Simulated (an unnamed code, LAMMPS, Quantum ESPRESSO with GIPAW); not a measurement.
# 29Si and 11B NMR of a model of borosilicate glass

Aim: build a small model, relax it by DFT, and compute the NMR parameters of every atom, sorted by its surroundings. The system is a borosilicate glass of 31 atoms, Si4B6Ca2O19. Measured values for like units in real glasses exist for 11B in B[3] and 11B in B[4]; they stand at the end.

Report form: the programs' logs are mostly left out.

**1. A classical quench**

A disordered network takes many picoseconds of dynamics to form, which is cheap only with a classical potential.

4 SiO2, 3 B2O3 and 2 CaO are placed at random in a cube, melted at 3000 K and cooled at 20 K/ps under a pair potential with partial charges, then annealed from 600 K and put through a short minimisation. The parameters are a working set for making starting structures, not a validated force field for this composition.

Contents of glass.data:

```
glass

31 atoms
4 atom types

0 7.5067 xlo xhi
0 7.5067 ylo yhi
0 7.5067 zlo zhi

Masses

1 28.085 # Si
2 10.810 # B
3 40.078 # Ca
4 15.999 # O

Atoms # charge

1 1 1.8900 1.9086 5.7597 3.3916
2 1 1.8900 2.8823 5.5797 5.4665
3 1 1.8900 4.1576 3.1364 5.4225
4 1 1.8900 1.8497 0.9053 3.7408
5 2 1.4175 6.3478 1.6892 5.2220
6 2 1.4175 2.9078 3.1219 1.2459
7 2 1.4175 1.9074 1.4393 6.9719
8 2 1.4175 7.3764 4.6465 6.7500
9 2 1.4175 5.8803 3.8321 0.4942
10 2 1.4175 0.0584 6.0392 0.3657
11 3 0.9450 6.8601 6.3463 6.0318
12 3 0.9450 1.5511 2.2589 5.4414
13 4 -0.9450 5.1713 4.8562 6.1256
14 4 -0.9450 0.2445 2.9143 4.2665
15 4 -0.9450 4.5147 4.5088 4.2609
16 4 -0.9450 6.0342 6.0888 4.1954
17 4 -0.9450 0.5512 0.2544 5.6365
18 4 -0.9450 6.0599 7.4745 3.0184
19 4 -0.9450 6.3084 4.2531 3.8864
20 4 -0.9450 3.5642 7.3106 6.8807
21 4 -0.9450 5.2693 0.9214 1.6943
22 4 -0.9450 4.2182 2.7663 2.3551
23 4 -0.9450 0.9243 7.3877 2.2452
24 4 -0.9450 2.2167 5.0689 0.2647
[... 4 lines left out ...]
29 4 -0.9450 0.6236 2.2642 0.4162
30 4 -0.9450 5.3181 6.8221 7.2970
31 4 -0.9450 1.2637 4.1016 2.2021
```

Contents of in.glass:

```
units metal
atom_style charge
boundary p p p
read_data glass.data
pair_style hybrid/overlay coul/dsf 0.25 8.0 buck 7.0 pedone 4.0
pair_coeff * * coul/dsf
pair_coeff 1 1 pedone 0.0 1.0 1.0 20.0 # short-range wall
pair_coeff 1 2 buck 337.7 0.29 0.0 # Si-B
pair_coeff 1 2 pedone 0.0 1.0 1.0 20.0 # short-range wall
pair_coeff 1 3 pedone 0.0 1.0 1.0 20.0 # short-range wall
pair_coeff 1 4 buck 50306.1 0.161 46.2978 # Si-O
pair_coeff 1 4 pedone 0.0 1.0 1.0 0.3 # short-range wall
pair_coeff 2 2 buck 484.4 0.35 0.0 # B-B
pair_coeff 2 2 pedone 0.0 1.0 1.0 20.0 # short-range wall
pair_coeff 2 3 pedone 0.0 1.0 1.0 20.0 # short-range wall
pair_coeff 2 4 buck 206941.81 0.124 35.0018 # B-O
pair_coeff 2 4 pedone 0.0 1.0 1.0 0.3 # short-range wall
pair_coeff 3 3 pedone 0.0 1.0 1.0 20.0 # short-range wall
pair_coeff 3 4 buck 155667.7 0.178 42.2597 # Ca-O
pair_coeff 3 4 pedone 0.0 1.0 1.0 0.3 # short-range wall
pair_coeff 4 4 buck 9022.79 0.265 85.0921 # O-O
pair_coeff 4 4 pedone 0.0 1.0 1.0 30.0 # short-range wall
neigh_modify every 1 delay 0 check yes one 4000
minimize 1e-6 1e-6 300 3000
reset_timestep 0
timestep 0.001
velocity all create 3000 6062 mom yes rot yes
thermo_style custom step temp pe press vol density
thermo 5000
fix 1 all nvt temp 3000 3000 0.1
run 20000
unfix 1
timestep 0.002
thermo 5625
dump 1 all custom 13500 quench.dump id type xs ys zs
dump_modify 1 sort id
fix 2 all nvt temp 3000 300 0.1
run 67500
unfix 2
undump 1
thermo 2500
fix 3 all nvt temp 600 300 0.1
run 15000
unfix 3

minimize 1e-10 1e-8 2000 20000
write_dump all custom final.dump id type xs ys zs modify sort id
```

Run with:

```bash
$ lmp -in in.glass -log none -nocite
```

**2. Relaxing the model**

NMR parameters follow bond lengths and angles closely, so the start is relaxed by DFT first. Cell and atoms are free.

This step: DFT, PBE, plane waves, PAW, scalar-relativistic, relaxation; PAW set soft_1 (unnamed code).

Contents of input.yaml:

```yaml
crystal:
  lattice:
    - [7.5067, 0.0, 0.0]
    - [0.0, 7.5067, 0.0]
    - [0.0, 0.0, 7.5067]
  atoms:
    - { symbol: Si, position: [0.523386, 0.754592, 0.589374] }
    - { symbol: Si, position: [0.6357, 0.708448, 0.186241] }
    - { symbol: Si, position: [0.024697, 0.019074, 0.75464] }
    - { symbol: Si, position: [0.711912, 0.079032, 0.013048] }
    - { symbol: B, position: [0.391888, 0.08512, 0.788374] }
    - { symbol: B, position: [0.068468, 0.512869, 0.390902] }
    - { symbol: B, position: [0.08673, 0.140831, 0.391986] }
    - { symbol: B, position: [0.708487, 0.369865, 0.278949] }
[... 19 atom lines left out ...]
    - { symbol: O, position: [0.204855, 0.091299, 0.848561] }
    - { symbol: O, position: [0.160321, 0.585404, 0.248884] }
    - { symbol: O, position: [0.0319, 0.041156, 0.538977] }
    - { symbol: O, position: [0.00022, 0.610072, 0.53432] }
  symmetry: { detect: false }
kpoints:
  mp_grid: { grid: [2, 2, 2] }
scf:
  occupations: { method: fermi_dirac, width: 0.05 }
hamiltonian:
  xc: pbe
  pseudopotentials: { kind: paw, paw: { folder: soft_1 } }
output:
  forces: true
  stress: true
relax:
  f_tol: 0.04
  max_steps: 100
  escape_saddle: false
  cell: { stress_tol: 0.4, fix: [] }
```

Run with:

```bash
$ dft run input.yaml --threads 4 --pin off --max-ram 14336MiB --backend cpu --events-out ev --progress --plain --runs-dir out
```

It took 3.5 min on 4 threads of Arm Neoverse V1, shared host; peak memory 1.4 GiB.

The steps of the relaxation (22 of 30):

```
step  energy less that of the first step (eV)  largest force component (eV/Å)  pressure (GPa)  volume (Å³)
   1                                   0.0000                          2.6595           -4.91       423.01
   2                                  -1.2019                          1.1024           -1.37       414.11
   4                                  -1.7466                          0.7367            0.25       412.33
   5                                  -1.8383                          0.6421           -0.39       413.50
   7                                  -2.0605                          0.4058           -0.43       410.03
   8                                  -2.0059                          1.0513           -0.10       410.66
   9                                  -2.1091                          0.2541            0.45       408.17
  11                                  -2.2117                          0.2702           -0.35       408.99
  12                                  -2.3198                          0.4476           -0.79       409.23
  13                                  -2.4612                          0.5664           -0.55       408.82
  15                                  -2.5511                          0.2292           -0.13       408.30
  16                                  -2.6075                          0.1808           -0.06       408.80
  18                                  -2.6623                          0.3153            0.10       407.92
  19                                  -2.6775                          0.3543            0.17       409.58
  20                                  -2.6742                          0.3263            0.02       408.35
  22                                  -2.6948                          0.1719            0.11       409.39
  23                                  -2.6925                          0.0967            0.08       409.82
  24                                  -2.6981                          0.0745            0.01       410.17
  26                                  -2.6986                          0.0514            0.00       410.26
  27                                  -2.6991                          0.0171            0.00       410.20
  29                                  -2.7188                          0.0296            0.02       411.01
 30*                                  -2.7211                          0.0296            0.03       411.01
```

Relaxation steps marked * repeat the geometry before them on a plane-wave basis chosen anew for their cell, so energy and pressure can jump there. Other such steps can lie between the rows shown. Relaxation steps 8, 14, 20, 23 were tried and not accepted.

```
     cell as run  before  after  change
           a (Å)   7.507  7.639  +1.8 %
           b (Å)   7.507  7.134  -5.0 %
           c (Å)   7.507  7.577  +0.9 %
           α (°)   90.00  89.83  -0.2 %
           β (°)   90.00  84.52  -6.1 %
           γ (°)   90.00  90.46  +0.5 %
volume (Å³/atom)   13.65  13.26  -2.8 %
```

The atoms that moved most (Å, as changes of fractional coordinates times the final cell):

```
atom      dx      dy      dz  length
 O31   0.025   0.849  -0.962   1.283
 O29  -0.501  -0.140  -0.780   0.938
Ca12   0.092   0.237   0.847   0.884
 O30   0.463   0.635   0.328   0.852
 O15   0.103  -0.641   0.438   0.784
  B9   0.044   0.310  -0.691   0.759
 O14   0.178   0.643   0.203   0.698
  B6  -0.263   0.300  -0.558   0.686
```

Final coordinates:

```xyz
31
Lattice="7.6301 -0.0302 0.3634 -0.0302 7.1343 0.0115 0.3634 0.0115 7.5679" Properties=species:S:1:pos:R:3 pbc="T T T"
Si    4.3143    5.3385    4.4929
Si    4.6809    4.7785    1.5953
Si    0.6654    0.1342    5.7870
Si    5.4579    0.2172    0.4529
B     3.4301    0.3746    6.2770
B     0.3861    3.9615    2.4314
B     0.9600    1.6306    3.2104
B     5.2543    2.2031    2.5936
B     7.2432    5.3398    4.6937
B     4.0001    2.5207    4.8078
Ca    2.1847    2.5442    0.3486
Ca    1.8885    6.1055    1.3792
O     3.4597    4.3895    0.6582
O     1.6114    1.1602    2.1321
O     4.6991    1.8776    3.8081
O     4.0027    5.6152    2.8923
O     4.2505    0.3115    7.5284
O     0.2955    2.8593    3.2752
O     3.6273    6.5183    5.3160
O     5.7634    5.8185    0.9289
O     0.3996    5.6975    5.4138
O     5.5909    1.1806    1.7560
O     3.5020    1.7894    5.8472
O     5.4903    3.4990    2.2029
O     6.9671    0.6751    6.9410
O     5.8975    5.2597    4.8487
O     3.6971    3.8634    4.8450
O     1.9683    0.2547    6.8082
O     0.7948    4.0344    1.1686
O     0.9008    0.9338    4.4192
O     0.2024    5.2077    3.0888
```

**3. Electric field gradients**

Nuclei with spin above ½ feel the field gradient, which sets the width and offset of their lines. It is a ground-state property, so one SCF run gives it.

This step: DFT, PBE, plane waves, PAW, scalar-relativistic, field gradients; PAW set soft_1, on the relaxed atoms.

Contents of input.yaml:

```yaml
crystal:
  lattice:
    - [7.63014014, -0.03020223, 0.363399]
    - [-0.03020223, 7.13433749, 0.01146939]
    - [0.363399, 0.01146939, 7.56787094]
  atoms:
    - { symbol: Si, position: [0.54141975, 0.74966814, 0.56654685] }
    - { symbol: Si, position: [0.60753481, 0.67207305, 0.18061384] }
[... 23 atom lines left out ...]
    - { symbol: O, position: [0.74709012, 0.73942946, 0.6037055] }
    - { symbol: O, position: [0.45727569, 0.54246208, 0.61742237] }
    - { symbol: O, position: [0.21575053, 0.03518288, 0.88919931] }
    - { symbol: O, position: [0.09931387, 0.56566786, 0.14879053] }
    - { symbol: O, position: [0.09098572, 0.13034801, 0.57938034] }
    - { symbol: O, position: [0.0100463, 0.72933202, 0.40656329] }
  symmetry: { detect: false }
kpoints:
  mp_grid: { grid: [2, 2, 2] }
scf:
  occupations: { method: fixed }
hamiltonian:
  xc: pbe
  pseudopotentials: { kind: paw, frozen_core: stored, paw: { folder: soft_1 } }
output:
  forces: true
  stress: true
  efg: { quadrupole_moments_barn: { B: 0.04059, Ca: -0.0408, O: -0.02558 } }
  write_density: true
  write_potential: true
  elf: true
  volumetric_format: npy
```

Wall time 14 s (4 threads); peak memory 1.3 GiB.

The largest coupling is 7.7 MHz, on O19 (bridging B-O-Si).

**4. The SCF step for GIPAW**

gipaw.x reads the ground state of pw.x, so the SCF is repeated there with files that carry the core reconstruction and a tight threshold.

A patched development version of Quantum ESPRESSO. The PAW files were made with ld1.x from the pslibrary 1.0.0 recipes, with GIPAW reconstruction switched on.

Contents of scf.in:

```
&control
  calculation = 'scf'
  prefix = 'x'
  outdir = './tmp/'
  pseudo_dir = './'
/
&system
  ibrav = 0
  nat = 31
  ntyp = 4
  ecutwfc = 50
  ecutrho = 330
  nbnd = 84
  nosym = .true.
/
&electrons
  conv_thr = 1.0d-09
  mixing_beta = 0.7
  electron_maxstep = 100
/
ATOMIC_SPECIES
  Si 28.085 Si.pbe-n-kjpaw_psl.1.0.0-gipaw.UPF
  B 10.810 B.pbe-n-kjpaw_psl.1.0.0-gipaw.UPF
  Ca 40.078 Ca.pbe-spn-kjpaw_psl.1.0.0-gipaw.UPF
  O 15.999 O.pbe-n-kjpaw_psl.1.0.0-gipaw.UPF
CELL_PARAMETERS angstrom
  7.63014014 -0.03020223 0.36339900
  -0.03020223 7.13433749 0.01146939
  0.36339900 0.01146939 7.56787094
ATOMIC_POSITIONS crystal
  Si 0.54141975 0.74966814 0.56654685
  Si 0.60753481 0.67207305 0.18061384
  Si 0.05097393 0.01779474 0.76220802
  Si 0.71422917 0.03342829 0.02550014
  B 0.41119575 0.05294454 0.80960315
  B 0.03762483 0.55492393 0.31863547
  B 0.10677119 0.22833492 0.41874211
  B 0.67510459 0.31116769 0.30982253
[... 19 atom lines left out ...]
  O 0.21575053 0.03518288 0.88919931
  O 0.09931387 0.56566786 0.14879053
  O 0.09098572 0.13034801 0.57938034
  O 0.01004630 0.72933202 0.40656329
K_POINTS automatic
  2 2 2 1 1 1
```

Run with:

```bash
$ mpirun -np 4 pw.x -nk 2 -in scf.in > scf.out
```

**5. Magnetic response**

A weak, long-wave magnetic field induces currents, and the field that they make at each nucleus is its shielding.

Contents of nmr.in:

```
&inputgipaw
  job = 'nmr'
  prefix = 'x'
  tmp_dir = './tmp/'
  restart_mode = 'from_scratch'
  verbosity = 'low'
  q_gipaw = 0.01
  spline_ps = .true.
  conv_threshold = 1.0d-12
  use_nmr_macroscopic_shape = .false.
  pawproj(1) = .true.
  pawproj(2) = .true.
  pawproj(3) = .true.
  pawproj(4) = .true.
/
```

Run with:

```bash
$ mpirun -np 4 gipaw.x -in nmr.in > nmr.out
```

This build of gipaw.x prints that it isn't audited and that its numbers are no references by themselves.

The f-sum rule, a check on cutoff and mesh, is missed by at most 0.024 electrons on its diagonal, or 7.8e-4 an atom.

(Continued in part 2 of 2.)

[Logs are printed without paths, hosts, clocks, repeated set-up lines and the standing remarks that a program may print on its own settings, such as how far it seeks lower states.]

[Hosts, paths, dates, database ids (printed as entryN), source tags and the programs' standing remarks are cut or masked in the printed files.]

[Where a shifted k mesh is named, it is that of the shielding runs; field gradients and relaxations by the unnamed code can have run on the unshifted mesh.]

[This study's Quantum ESPRESSO runs used a patched development version (8.0dev).]
